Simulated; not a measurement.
Entries from a set of simulations; values are calculated unless marked as measured.

```xyz
3
Lattice="2.882 0.000 0.000 -1.441 2.496 0.000 0.000 0.000 28.700" Properties=species:S:1:pos:R:3 subject="Lattice dynamics of TiO2 monolayer (2H)" method="DFT PBE, scalar-relativistic, plane waves, PAW" program="unnamed code" settings_of_one_run="cutoff 420 eV, 12×12×1 k-mesh, 6×6×1 q-mesh, fixed occupations" cost="2 runs, 4.9 min in all on 8 threads of Arm Neoverse V1, shared host (the runs of this entry)" notes="Values taken over the cell’s volume include its vacuum. The program’s warnings: phonon interpolation lacks quadrupole term, symmetry narrowed by fft grid and vibrations at or below zero. In a sheet or slab the interpolated bending branch near Γ is rough, since the rotational sum rule isn’t imposed. The starting cell was built on a prototype and not taken from a measurement. These are harmonic frequencies at zero temperature: anharmonic shifts, linewidths and thermal expansion are left out." space_group_within_0p01_a="P-6m2" area_per_atom="2.40 Å²" gap_on_the_k_mesh="1.22 eV" highest_optical_mode_at_the_zone_centre_no_lo_to_term="718 cm⁻¹" lowest_optical_zone_centre_mode="-301 cm⁻¹" largest_born_charge_third_of_the_trace="3.48 e" lowest_mode_on_the_q_mesh_acoustic_modes_at_gamma_apart="-301 cm⁻¹" highest_frequency_on_the_path_or_at_a_solved_wavevector="718 cm⁻¹" imaginary_modes_on_the_6x6x1_q_mesh="yes"
Ti    0.000    1.664   10.000
O     1.441    0.832   11.127
O     1.441    0.832    8.873
```

[Logs are printed without paths, hosts, clocks, repeated set-up lines and the standing remarks that a program may print on its own settings, such as how far it seeks lower states.]

[Hosts, paths, dates, database ids (printed as entryN), source tags and the programs' standing remarks are cut or masked in the printed files.]
